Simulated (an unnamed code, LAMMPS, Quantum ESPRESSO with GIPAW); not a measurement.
# From 11B NMR to local structure in Al2B8Ca2Li4O19

The model is an aluminoborate glass of 35 atoms, Al2B8Ca2Li4O19, relaxed by DFT. Its 11B parameters were calculated by GIPAW (PBE, shifts against BF3·OEt2), field gradients by PAW.

Simulated spectrum: 11B fast MAS, 23.5 T (321.1 MHz), central transition to second order, lines broadened by 1.2 ppm; rigid lattice, with dipolar and J couplings and satellite transitions left out.

δ (ppm), intensity and a bar:
```
     24.4       0.00 
     23.5       0.00 
     22.6       0.00 
     21.7       0.00 
     20.8       0.00 
     19.9       0.01 
     19.0       0.09 ###
     18.1       0.24 #######
     17.7       0.25 #######
     17.2       0.24 #######
     16.3       0.18 ######
     15.3       0.19 ######
     14.4       0.44 #############
     13.5       0.55 ################
     12.6       0.66 ####################
     12.2       0.74 ######################
     11.7       0.68 ####################
     10.8       0.48 ##############
      9.9       0.16 #####
      9.0       0.04 #
      8.1       0.01 
      7.2       0.01 
      6.3       0.01 
      5.3       0.00 
      4.4       0.01 
      3.5       0.01 
      2.6       0.03 #
      1.7       0.29 #########
      1.2       0.53 ################
      0.8       0.43 #############
     -0.1       0.11 ###
     -1.0       0.70 #####################
     -1.5       1.00 ##############################
     -1.9       0.70 #####################
     -2.8       0.07 ##
     -3.8       0.02 #
     -4.7       0.01 
     -5.6       0.01 
     -6.5       0.00 
     -7.3       0.00
```

Well-separated maxima, weaker and overlapping ones left out (ppm: height): 17.7: 0.25, 12.2: 0.74, 1.2: 0.53, -1.5: 1.00.

```csv
line,δ_iso (ppm),span on the shift scale (ppm),|C_Q| (MHz),η_Q
1,19.1,33.5,2.65,0.33
2,15.5,24.2,2.36,0.35
3,14.7,4.4,2.63,0.02
4,13.0,7.5,2.42,0.10
5,12.9,36.1,2.49,0.37
6,1.2,6.1,0.56,0.54
7,-1.1,10.3,0.87,0.58
8,-1.6,6.0,0.43,0.44
```

**Question.** What surrounds the B atoms behind each line?

In the model: B[3]: lines 1, 2, 3, 4, 5; B[4]: lines 6, 7, 8. The classes stand apart in shift or in quadrupolar coupling.

```csv
atom,surroundings,further,mean bond (Å),bridge angle (°),δ_iso (ppm)
B10,B[3],"next 1 Al, 1 B",1.384,135,19.1
B5,B[3],"next 1 Al, 1 B",1.381,138,15.5
B3,B[3],"next 1 Al, 2 B",1.374,144,14.7
B6,B[3],"next 1 Al, 2 B",1.384,142,13.0
B8,B[3],next 2 B,1.385,147,12.9
B9,B[4],"next 2 Al, 2 B",1.494,133,1.2
B7,B[4],"next 1 Al, 3 B",1.492,131,-1.1
B4,B[4],"next 1 Al, 3 B",1.484,141,-1.6
```

Higher coordination shields B: the mean shift drops by 16 ppm for each further neighbour. Planar BO3 has the far larger coupling (P_Q 2.5 against 0.6 MHz), which broadens its line and pulls it towards the narrow BO4 line, the more so the weaker the magnet. Over the 5 sites of class B[3], δ_iso falls with the mean bridging angle, by 0.48 ppm for each degree (correlation -0.86; few points, so a rough guide). A cell this small, quenched at 20 K/ps, samples local units but gives no reliable shares of them. Strain and the lack of motion tend to raise the couplings of tetrahedral and modifier sites above measured ones. The cell's shape was held, which leaves principal stresses that differ by up to 7.8 GPa. The response used a single k-point, (¼, ¼, ¼). In tests on three oxide cells of about 25 atoms that left errors of 1 to 3.5 ppm on Si and Al, under 1 ppm on B, Li and H and 5 to 12 ppm on O (r.m.s., against a shifted 2×2×2 mesh); other nuclei were not tested. Spans missed by up to 10 ppm on Si and Al and by tens of ppm on O, so none are given for anions. The reference line of 11B has a scatter of 0.18 ppm.

Measured cost of this study's runs, whether or not they are used above (Li4Ca2Al2B8O19, 35 atoms), on shared hosts:

| program | run | level | k-mesh | cutoff | hardware | wall time |
| --- | --- | --- | --- | --- | --- | --- |
| unnamed code | cell relaxation | PBE | 1×1×1 | 420 eV | 4 threads of Arm Neoverse V1 | 29 s |
| unnamed code | SCF and fields at the nuclei | PBE | 2×2×2 | 420 eV | 2 threads of Intel Xeon at 2.30GHz | 13 s |

Each time is that of one step. Some steps read the files of earlier runs, which need not all be listed here.

[Logs are printed without paths, hosts, clocks, repeated set-up lines and the standing remarks that a program may print on its own settings, such as how far it seeks lower states.]

[Hosts, paths, dates, database ids (printed as entryN), source tags and the programs' standing remarks are cut or masked in the printed files.]

[Where a shifted k mesh is named, it is that of the shielding runs; field gradients and relaxations by the unnamed code can have run on the unshifted mesh.]

[This study's Quantum ESPRESSO runs used a patched development version (8.0dev).]
